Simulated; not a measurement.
## Ionisation potential and electron affinity of WS2/WSe2 (heterobilayer)

How far do hybrids and GW move each band edge of WS2/WSe2 (heterobilayer) on an absolute scale?

Method: density functionals and G0W0, plane waves, PAW, Coulomb interaction cut off across the vacuum.

### Step 1. The starting structure

The cell holds 6 atoms: 2 W, 2 S and 2 Se. Its edges and angles: a = 3.217 Å, b = 3.217 Å, c = 42.200 Å, α = 90.0°, β = 90.0°, γ = 120.0°. Regions: layer 1 (WS2), 3 atoms (1 W and 2 S); layer 2 (WSe2), 3 atoms (1 W and 2 Se). Vacuum lies along c.

The structure was relaxed with PBE-D3(BJ). In the band run's own cell and settings the largest force is 0.13 eV/Å. The runs that relaxed it are not among those shown. Spin-orbit coupling is left out unless a step names it. The default PAW set here is soft_2. Its files were made with PBE. The Coulomb interaction is cut off across the vacuum.

### Step 2. PBE, 9×9×1 mesh

Levels along a band path, at the cheap level, show where the edges lie and whether the meshes to come will hold them.

This step: DFT, PBE, plane waves, PAW.

input.yaml reads:

```yaml
crystal:
  lattice:
    - [3.2169147064, 0.0, 0.0]
    - [-1.6084573532, 2.7859298575, 0.0]
    - [0.0, 0.0, 42.2]
  atoms:
    - { symbol: W, position: [0.3333333333, 0.6666666667, 0.4241976863] }
    - { symbol: S, position: [0.6666666667, 0.3333333333, 0.4610237451] }
    - { symbol: S, position: [0.6666666667, 0.3333333333, 0.3873417235] }
    - { symbol: W, position: [0.6666666667, 0.3333333333, 0.5721340865] }
    - { symbol: Se, position: [0.3333333333, 0.6666666667, 0.6126582765] }
    - { symbol: Se, position: [0.3333333333, 0.6666666667, 0.5316312001] }
  periodic: [true, true, false]
kpoints:
  mp_grid: { grid: [9, 9, 1] }
  band_path:
    path:
      - [0, 0, 0]
      - [0.5, 0, 0]
      - [0.3333333333333, 0.3333333333333, 0]
      - [0, 0, 0]
    npoints: 10
hamiltonian:
  xc: pbe
scf:
  occupations: { method: fermi_dirac, width: 0.02 }
  n_extra_bands: 6
output:
  eigenvalues: true
  forces: true
  stress: true
  write_density: true
  write_potential: true
  elf: true
  volumetric_format: npy
```

Started as:

```
$ dft run input.yaml --threads 3 --pin off --max-ram 92160MiB --backend cuda --events-out ev --progress --plain --runs-dir out --devices 1 --max-vram 13GiB  # rebuilt from the run's record
```

Numbers of over 12 decimals in the logs are rounded to 6 here.

What it wrote:

```text
scf.n_extra_bands = 6 over 36 filled bands (N_el = 72.0): the run solves 42 bands
GPUs: using 1 of 1 available (devices: 1).
Engine: dft, x86_64-unknown-linux-gnu
Pseudopotentials: kind: paw
Pseudopotential: W, paw, valence charge 14, recommended cutoff 420 eV (normal), W.paw
Pseudopotential: S, paw, valence charge 6, recommended cutoff 420 eV (normal), S.paw
Pseudopotential: Se, paw, valence charge 16, recommended cutoff 420 eV (normal), Se.paw
Functional definition: PBE
  parameter kappa = 0.804
  parameter beta = 0.066725
  exchange = pbe_x(kappa = kappa, mu = beta*pi^2/3)
  correlation = pbe_c(beta = beta)
device memory: the entry about to start is reckoned to put 6.1 GiB on a device that reports 43.3 GiB free (of which the cap on the GPU budget leaves the run 13.0 GiB)
GPU FFT provider: cuFFT
GPU libraries: cuBLAS 13.8.2, cuFFT 12.4.0, cuSOLVER 12.3.4
Crystal: 6 atoms, lattice volume = 378.201 Å³
Basis set: ecut = 420 eV, 7521 PW (Γ), exchange–correlation on 48×48×576 points (8 copies of the dense FFT grid, shifted against one another)
Bands: 42, of which v1, the nominal top of the filled ones, is band 36 counted from 1 (35 counted from 0)
Symmetry: 6 space group operations
Space group: P3m1 (ITA 156), of the structure as read, at distance tolerance 7.2e-5 Å
k-points: 12 of 81 (time reversal used)
Non-local potential: W, projectors of the file, l = 0: 3, l = 1: 2, l = 2: 2, l = 3: 1
Non-local potential: S, projectors of the file, l = 0: 2, l = 1: 2, l = 2: 2
Non-local potential: Se, projectors of the file, l = 0: 2, l = 1: 2, l = 2: 3, l = 3: 1
PAW form: soft (Blöchl's): semilocal exchange-correlation on the pseudo side does not see the compensation charge
PAW one-centre angular grid: W, 590 points (default); XC on 64 Gauss nodes
PAW one-centre angular grid: S, 110 points (default); XC on 64 Gauss nodes
PAW one-centre angular grid: Se, 590 points (default); XC on 64 Gauss nodes
Initial density: superposition of atomic densities (neutral atoms: chi_scale 0, normalization atom), corrected by the library's trained network
Initial wavefunctions: pseudopotential atomic-orbital guess
GPU buffer pool allocated for 165888 grid points (all kernels)
GPU transforms: local potential and band sums: pruned to the plane-wave sphere, on 24×24×288
Functional: x = pbe(κ = 0.804, μ = 0.219515), c = pbe(β = 0.066725)
SCF iter   1: F=—  HF=-33515.923718 eV  |F-HF|=—  |Δ(HF+E_count)|=         —  Δρ=2.84e-3  dr2=7.33e-2  ethr=1.77e-3  ⟨swp⟩=13.3  Hψ=3049  notcnv=0
preconditioner: auto → Resta (q_TF=auto, 2.069 Å⁻¹)  ε∞=3.0  [insulator: Δε(μ)=1.105 eV  Ē_g=8.171 eV  σ=0.020 eV  W_gap=1.00  n_scr=26 (ndim 8)  ℏωp=11.5 eV  f_vac=0.691  D(μ)=0.00/eV (n_scr^D=0)  ε∞_Penn≈3.0  vacuum switching on, ρ_ref=4.8e-3 e/Å³]
SCF iter   2: F=—  HF=-33515.935797 eV  |F-HF|=—  |Δ(HF+E_count)|=   1.21e-2  Δρ=2.03e-3  dr2=9.44e-2  ethr=1.02e-4  ⟨swp⟩=4.2  Hψ=1211  notcnv=0  defer=16
SCF iter   3: F=—  HF=-33515.930512 eV  |F-HF|=—  |Δ(HF+E_count)|=   5.29e-3  Δρ=1.11e-3  dr2=5.17e-3  ethr=1.02e-4  ⟨swp⟩=3.3  Hψ=784  notcnv=0  defer=16
SCF iter   4: F=—  HF=-33515.933024 eV  |F-HF|=—  |Δ(HF+E_count)|=   2.51e-3  Δρ=5.01e-4  dr2=2.95e-3  ethr=7.18e-6  ⟨swp⟩=3.5  Hψ=991  notcnv=0  defer=16
SCF iter   5: F=—  HF=-33515.932839 eV  |F-HF|=—  |Δ(HF+E_count)|=   1.85e-4  Δρ=1.24e-4  dr2=7.38e-5  ethr=4.09e-6  ⟨swp⟩=2.7  Hψ=761  notcnv=0  defer=16
SCF iter   6: F=—  HF=-33515.933251 eV  |F-HF|=—  |Δ(HF+E_count)|=   4.12e-4  Δρ=6.90e-5  dr2=4.88e-5  ethr=1.03e-7  ⟨swp⟩=3.8  Hψ=1154  notcnv=0  defer=16
SCF iter   7: F=—  HF=-33515.933250 eV  |F-HF|=—  |Δ(HF+E_count)|=   4.37e-7  Δρ=2.65e-5  dr2=8.92e-6  ethr=6.77e-8  ⟨swp⟩=2.6  Hψ=692  notcnv=0  defer=16
SCF iter   8: F=—  HF=-33515.933251 eV  |F-HF|=—  |Δ(HF+E_count)|=   4.95e-7  Δρ=9.87e-6  dr2=7.45e-7  ethr=1.24e-8  ⟨swp⟩=3.2  Hψ=898  notcnv=0  defer=16
SCF iter   9: F=—  HF=-33515.933251 eV  |F-HF|=—  |Δ(HF+E_count)|=   1.85e-7  Δρ=7.16e-6  dr2=5.10e-7  ethr=1.03e-9  ⟨swp⟩=3.2  Hψ=1073  notcnv=0  defer=16
SCF iter  10: F=-33515.933251 eV  HF=-33515.933251 eV  |F-HF|=2.43e-8  |Δ(HF+E_count)|=   4.97e-8  Δρ=2.26e-6  dr2=3.27e-8  ethr=1.39e-10  ⟨swp⟩=25.8  Hψ=6658  notcnv=0
SCF 1 converged in 10 iterations: F = -33515.933251 eV  dr2 = 3.27e-8
  Residual-converged pass: ⟨swp⟩=1.2  Hψ=554  notcnv=0  max |occ|·‖R‖ = 7.0e-9 eV (tolerance 1.0e-8 eV)  dr2=3.27e-8  dr2_onsite=4.65e-9  max |Δocc| = 4.9e-20
[...]
device memory: the entry about to start is reckoned to put 4.1 GiB on a device that reports 43.2 GiB free (of which the cap on the GPU budget leaves the run 13.0 GiB)
NSCF: frozen V_eff on 31 k-points
WARN: The input density's exchange-correlation potential varies sharply where the density is thin. Do not read a vacuum level from v_tot or v_xc, or from such a field of the output density. On a cell that repeats whose density bears no net charge and no dipole along the vacuum's axis use v_es (v_loc + v_h of the components); under efield.dipole_correction with no amplitude use v_es + v_field, which holds any external [...]
SCF converged after 10 iterations
Free energy (F): -33515.933251 eV
Harris-Foulkes:  -33515.933251 eV  (|F-HF|=2.43e-8)
Internal energy: -33515.933251 eV  (E = F + TS)
E sigma→0 (E₀):  -33515.933251 eV
Fermi energy:    -4.550865 eV
--- Per-component energies (eV) ---
  E_band       = -2278.059817
  E_kinetic    = 1356.163875
  E_local      = -361395.414718  (includes V_loc(G=0)·N_el)
  E_nonlocal   = -1132.679091
  E_hartree    = 179784.391880
  E_xc         = -938.857145
  E_vxc        = -852.034529  (∫ρ·V_xc dr)
  E_paw        = -22148.548645  (= ΣΔE_a)
  E_vpaw       = 177.184728  (= ΣTr[D̂ρ^β])
  E_aug_tail   = -0.001320  (compensation charges beyond the density's cutoff)
  E_ewald      = 170959.011913
  E_smearing   = -0.000000  (= −TS)
  E_closure    = 0.000000  (closes the sum)
  Σ components = -33515.933251   (vs F -33515.933251, Δ=0.00e0)
--- Forces (eV/Å), atoms counted from 1 ---
  atom   1  W      0.00000000     0.00000000    -0.09014559
  atom   2  S      0.00000000    -0.00000000    -0.02301804
  atom   3  S      0.00000000    -0.00000000    -0.11315762
  atom   4  W     -0.00000000    -0.00000000     0.07466437
  atom   5  Se     0.00000000     0.00000000     0.13213855
  atom   6  Se     0.00000000     0.00000000     0.01950714
  max |Σ_I F_I| component: 1.12e-5 eV/Å
--- 2D stress c σ (N/m, compression-positive) ---
        4.308773       0.000000       0.000000
        0.000000       4.308773       0.000000
        0.000000       0.000000       0.000000
  P = ½ c Tr σ = 4.3088 N/m
--- Band table (eV; the first three rows and the last of 12) ---
  k-point 0: bands = [... 32 lower, -5.9989, -5.9989, -5.8503, -5.1056, -2.9258, -2.9258, -2.7350, -2.7350, ... 2 higher]
  k-point 1: bands = [... 32 lower, -6.3264, -6.1224, -5.8719, -5.3746, -3.0622, -2.9999, -2.9062, -2.5732, ... 2 higher]
  k-point 2: bands = [... 32 lower, -6.6339, -6.4867, -6.3235, -5.9886, -3.4401, -3.1912, -3.0315, -2.6943, ... 2 higher]
  k-point 11: bands = [... 32 lower, -7.9149, -7.5719, -5.7547, -5.0403, -4.0618, -3.0614, -2.7253, -2.0423, ... 2 higher]
```

It took 9.9 s on 1 × NVIDIA H100 80GB HBM3 (shared by 6 runs) with 3 threads of AMD EPYC 7R13 (Zen 3), shared host; peak memory 1.1 GiB.

In the SCF lines HF is the Harris–Foulkes energy and dr2 the Hartree energy of the density residual, in eV; the loop may stop once dr2 is under the threshold and the program's other checks hold. Hψ counts applications of the Hamiltonian.

Numbers from this step:

* filled bands: 36
* gap: 0.9785 eV
* valence top at: K
* conduction bottom at: K
* least direct gap: 0.9785 eV
* cell height: 42.2 Å
* thickness between outer atoms: 9.508 Å
* ionisation potential (top face): 4.992 eV
* electron affinity (top face): 4.014 eV

The gap is direct, at (0.333, 0.333, 0.000).

Planar mean of the electrostatic potential energy against height above the sheet's middle:

| height above the sheet's middle (Å) | planar mean of the electrostatic potential energy (eV) |
| --- | --- |
| -11.5 | 0.0483 |
| -11.0 | 0.0483 |
| -10.5 | 0.0482 |
| -10.0 | 0.0482 |
| -9.5 | 0.0482 |
| -9.0 | 0.0481 |
| -8.5 | 0.0476 |
| -8.0 | 0.0459 |
| -7.5 | 0.0382 |
| -7.0 | 0.00292 |
| -6.5 | -0.162 |
| -6.0 | -0.943 |
| -5.5 | -4.96 |
| -5.0 | -12.2 |
| -4.5 | -13.4 |
| -4.0 | -12.9 |
| -3.5 | -20.6 |
| -3.0 | -21.7 |
| -2.5 | -13.9 |
| -2.0 | -13.3 |
| -1.5 | -12.8 |
| -1.0 | -6.70 |
| -0.5 | -1.61 |
| 0.0 | -1.31 |
| 0.5 | -5.07 |
| 1.0 | -9.61 |
| 1.5 | -10.5 |
| 2.0 | -10.8 |
| 2.5 | -15.5 |
| 3.0 | -21.9 |
| 3.5 | -17.2 |
| 4.0 | -10.9 |
| 4.5 | -10.5 |
| 5.0 | -9.87 |
| 5.5 | -6.24 |
| 6.0 | -1.41 |
| 6.5 | -0.355 |
| 7.0 | -0.118 |
| 7.5 | -0.0647 |
| 8.0 | -0.0522 |
| 8.5 | -0.0491 |
| 9.0 | -0.0485 |
| 9.5 | -0.0484 |
| 10.0 | -0.0482 |
| 10.5 | -0.0483 |
| 11.0 | -0.0483 |
| 11.5 | -0.0483 |

### Step 3. HSE06, 9×9×1 mesh

The screened hybrid is the usual rung above semilocal functionals: a quarter of exact exchange, cut off beyond a few ångström.

This step: DFT, HSE06, plane waves, PAW.

Changes to input.yaml since step 2:

```diff
@@ -16,12 +16,8 @@
   band_path:
-    path:
-      - [0, 0, 0]
-      - [0.5, 0, 0]
-      - [0.3333333333333, 0.3333333333333, 0]
-      - [0, 0, 0]
-    npoints: 10
+    path: [[0.0, 0.0, 0.0], [0.5, 0.0, 0.0], [0.3333333333, 0.3333333333, 0.0]]
+    npoints: 1
 hamiltonian:
-  xc: pbe
+  xc: hse06
 scf:
-  occupations: { method: fermi_dirac, width: 0.02 }
+  occupations: { method: fixed }
   n_extra_bands: 6
@@ -29,7 +25 @@
   eigenvalues: true
-  forces: true
-  stress: true
-  write_density: true
-  write_potential: true
-  elf: true
-  volumetric_format: npy
```

What it wrote:

```text
[...]
GPUs: using 1 of 1 available (devices: 1).
[...]
davidson cushion auto → on  (no smearing: the cushion is to keep the highest requested band from converging to the state above it; pin scf.eigensolver.cushion to override)
[...]
GPU FFT provider: cuFFT
GPU libraries: cuBLAS 13.8.2, cuFFT 12.4.0, cuSOLVER 12.3.4
Crystal: 6 atoms, lattice volume = 378.201 Å³
Basis set: ecut = 420 eV, 7521 PW (Γ)
Bands: 42, of which v1, the nominal top of the filled ones, is band 36 counted from 1 (35 counted from 0)
[... 1 set-up line left out ...]
[...]
k-points: 12 of 81 (time reversal used)
[...]
GPU buffer pool allocated for 165888 grid points (all kernels)
[...]
SCF iter   1: F=—  HF=-33515.927138 eV  |F-HF|=—  |Δ(HF+E_count)|=         —  Δρ=3.65e-3  dr2=1.10e-1  ethr=1.77e-3  ⟨swp⟩=7.8  Hψ=2364  notcnv=0
[...]
NSCF: frozen V_eff on 3 k-points
hybrid SCF converged: 2 outer / 16 inner (+8 warm-up), last move |dexx| = 2.55e-6 eV, tail = 1.57e-7 eV
Stability not checked: this state was not tested for a lower state beside it, because the functional holds exact exchange (a hybrid, or Hartree-Fock), whose exchange loop this test does not read (fock_operator; see scf.lower_state_search)
Free energy (F): -33521.942217 eV
Frozen-core exchange: fock
[...]
Internal energy: -33521.942217 eV  (E = F + TS)
E sigma→0 (E₀):  -33521.942217 eV
Fermi energy:    -5.411706 eV
[...]
--- Band table (eV; the first three rows and the last of 12) ---
  k-point 0: bands = [... 32 lower, -6.5007, -6.5007, -6.3132, -5.5037, -2.6328, -2.6328, -2.4748, -2.4748, ... 2 higher]
  k-point 1: bands = [... 32 lower, -6.8682, -6.6762, -6.3523, -5.8044, -2.8194, -2.7204, -2.6678, -2.2426, ... 2 higher]
  k-point 2: bands = [... 32 lower, -7.2721, -7.1108, -6.8642, -6.4899, -3.2536, -2.9814, -2.8080, -2.3900, ... 2 higher]
  k-point 11: bands = [... 32 lower, -8.7479, -8.3177, -6.1705, -5.4117, -4.0266, -2.9103, -2.4446, -1.6743, ... 2 higher]
  the weakly bound empty levels are not read free of the cell's end (exact_exchange)
```

It took 51 s on 1 × NVIDIA H100 80GB HBM3 (shared by 6 runs) with 3 threads; peak memory 2.1 GiB; 71 s of CPU time.

Numbers from this step:

```yaml
gap: 1.385 eV
valence_top_at: K
conduction_bottom_at: K
least_direct_gap: 1.385 eV
cell_height: 42.2 Å
thickness_between_outer_atoms: 9.508 Å
ionisation_potential_top_face: 5.382 eV
electron_affinity_top_face: 3.997 eV
exact_exchange_fraction: 0.25
```

The gap stands +0.41 eV against PBE.

### Step 4. G0W0@PBE, 339 bands, 9×9×1 mesh

Now the one-shot GW correction: screening in the RPA, then the self-energy of the levels asked for.

This step: G0W0 on PBE, plane waves, PAW.

Changes to input.yaml since step 3:

```diff
@@ -15,11 +15,11 @@
   mp_grid: { grid: [9, 9, 1] }
-  band_path:
-    path: [[0.0, 0.0, 0.0], [0.5, 0.0, 0.0], [0.3333333333, 0.3333333333, 0.0]]
-    npoints: 1
 hamiltonian:
-  xc: hse06
+  xc: pbe
 scf:
   occupations: { method: fixed }
-  n_extra_bands: 6
-output:
-  eigenvalues: true
+gw:
+  n_empty_bands: 303
+  ecut_chi: 50
+  qp_bands: [v2, c2]
+  qp_kpoints: band_edges
+  screening: { model: contour_deformation }
```

What it wrote:

```text
GPUs: using 1 of 1 available (devices: 1).
[...]
GPU FFT provider: cuFFT
GPU libraries: cuBLAS 13.8.2, cuFFT 12.4.0, cuSOLVER 12.3.4
Crystal: 6 atoms, lattice volume = 378.201 Å³
Basis set: ecut = 420 eV, 7521 PW (Γ)
Bands: 44, of which v1, the nominal top of the filled ones, is band 36 counted from 1 (35 counted from 0)
[... 1 set-up line left out ...]
[...]
k-points: 12 of 81 (time reversal used)
[...]
4    38     -2.6818   -15.2686    -4.2501   -20.2666  0.7253    -1.9127    -1.9340  root *
[...]
11    35     -5.7546   -18.7446     0.6732   -18.1608  0.7482    -5.6653    -5.6652  root
    11    36     -5.0401   -18.3565     0.7264   -17.6855  0.7504    -4.9847    -4.9846  root
    11    37     -4.0617   -15.7870    -3.1929   -19.7193  0.7488    -3.3106    -3.3223  root
    11    38     -3.0613   -15.7576    -3.4992   -19.9777  0.7462    -2.3284    -2.3404  root
[key lines of the parts left out:]
SCF converged after 10 iterations
Free energy (F): -33515.933293 eV
Fermi energy:    -5.040141 eV
```

Wall time 38 s (1 × NVIDIA H100 80GB HBM3 (shared by 6 runs) with 3 threads); peak memory 2 GiB.

This step gave:

```yaml
bands_summed: 339
plane_waves_in_the_screening_matrix: 283
g0w0_gap_on_the_mesh: 1.662 eV
k_of_the_valence_top: 0.3333, 0.3333, 0
k_of_the_conduction_bottom: 0.3333, 0.3333, 0
starting_gap_on_the_mesh: 0.9784 eV
least_direct_g0w0_gap_on_the_computed_points: 1.662 eV
```

The gap on the mesh goes from 0.98 eV to 1.66 eV, a correction of +0.68 eV. Between the two edge states, bare exchange in place of the xc potential would open the gap by 4.60 eV, and correlation takes back 3.92 eV.

### Step 5. G0W0@PBE, 769 bands, 9×9×1 mesh

Bands and screening cutoff are moved together, since each hides the error of the other.

Changes to input.yaml since step 4:

```diff
@@ -19,5 +19,6 @@
   occupations: { method: fixed }
+  convergence: { dr2_threshold: 1.0e-10 }
 gw:
-  n_empty_bands: 303
-  ecut_chi: 50
+  n_empty_bands: 733
+  ecut_chi: 90.0
   qp_bands: [v2, c2]
```

What it wrote:

```text
GPUs: using 1 of 1 available (devices: 1).
[...]
GPU FFT provider: cuFFT
GPU libraries: cuBLAS 13.8.2, cuFFT 12.4.0, cuSOLVER 12.3.4
Crystal: 6 atoms, lattice volume = 378.201 Å³
Basis set: ecut = 420 eV, 7521 PW (Γ)
Bands: 44, of which v1, the nominal top of the filled ones, is band 36 counted from 1 (35 counted from 0)
[... 1 set-up line left out ...]
[...]
k-points: 12 of 81 (time reversal used)
[...]
1    38     -2.9994   -13.7756    -4.0186   -18.2855  0.7418    -2.5021    -2.5081  root
[...]
11    35     -5.7541   -18.7446     0.3914   -18.1608  0.7428    -5.9471    -5.9465  root
    11    36     -5.0397   -18.3564     0.4444   -17.6855  0.7454    -5.2670    -5.2662  root
    11    37     -4.0613   -15.7870    -3.4910   -19.7193  0.7422    -3.6163    -3.6200  root
    11    38     -3.0608   -15.7576    -3.8050   -19.9776  0.7395    -2.6421    -2.6458  root
[key lines of the parts left out:]
SCF converged after 14 iterations
Free energy (F): -33515.933293 eV
Fermi energy:    -5.039701 eV
```

Elapsed: 1.8 min, on 1 × NVIDIA H100 80GB HBM3 (shared by 6 runs) with 3 threads; peak memory 3.7 GiB; 2.8 min of CPU time.

This step gave:

```
bands summed                                 : 769
plane waves in the screening matrix          : 791
G0W0 gap on the mesh                         : 1.646 eV
k of the valence top                         : 0.3333, 0.3333, 0
k of the conduction bottom                   : 0.3333, 0.3333, 0
starting gap on the mesh                     : 0.9784 eV
least direct G0W0 gap on the computed points : 1.646 eV
```

Against the run with 9×9×1 mesh, 303 empty bands, screening to 50 eV, the gap moves by −0.016 eV.

### Step 6. Edges on one scale

Energies in eV below the vacuum level of the top face. Times are wall times on 1 × NVIDIA H100 80GB HBM3 (shared by 6 runs) with 3 threads of AMD EPYC 7R13 (Zen 3), shared host, good to a factor of about two.

| level | mesh | ionisation potential | electron affinity | difference | time |
| --- | --- | --- | --- | --- | --- |
| PBE | 9×9×1 | 4.99 | 4.01 | 0.98 | 9.9 s |
| HSE06 | 9×9×1 | 5.38 | 4.00 | 1.39 | 51 s |
| G0W0@PBE, 339 bands | 9×9×1 | 4.94 | 3.27 | 1.66 | 38 s |
| G0W0@PBE, 769 bands | 9×9×1 | 5.22 | 3.57 | 1.65 | 1.8 min |

### Step 7. What came out

* PBE: IP 4.99 eV, EA 4.01 eV
* HSE06: IP 5.38 eV, EA 4.00 eV
* G0W0@PBE, 769 bands (short of the band limit): IP 5.22 eV, EA 3.57 eV
* estimated G0W0 limit: IP 5.44 eV, EA 3.81 eV
* known limits: not at the basis limit; coarse mesh for a sheet; no spin-orbit coupling

What this shows: From 339 to 769 bands the ionisation potential grows by +0.28 eV while the gap changes by −0.02 eV. A line in one over the bands estimates limits of 5.44 eV and 3.81 eV. Against PBE, G0W0 at that limit moves the valence edge by −0.45 eV and the conduction edge by +0.21 eV. The sheet has a dipole: the vacuum levels of its two faces differ (by 0.10 eV in one of the runs), so the bottom face's values shift. Absolute G0W0 levels, the valence edge above all, usually converge more slowly with bands than the gap, and all values hold for this one mesh. The mesh in the plane is coarse for a sheet; gap and any exciton binding can still move on denser ones. The many-body steps are scalar-relativistic: spin-orbit coupling is not in them.

[Paths, hosts, dates, memory and timing lines, banners, echoed tables and standing remarks are left out of the program output.]

[Logs are printed without paths, hosts, clocks, repeated set-up lines and the standing remarks that a program may print on its own settings, such as how far it seeks lower states.]

[Runs of the session that timed out or met a known fault of the program may be left out.]

[Cells called generated may have been cut or substituted from an entry of the Crystallography Open Database or the Materials Project.]

[Hosts, paths, dates, database ids (printed as entryN), source tags and the programs' standing remarks are cut or masked in the printed files.]
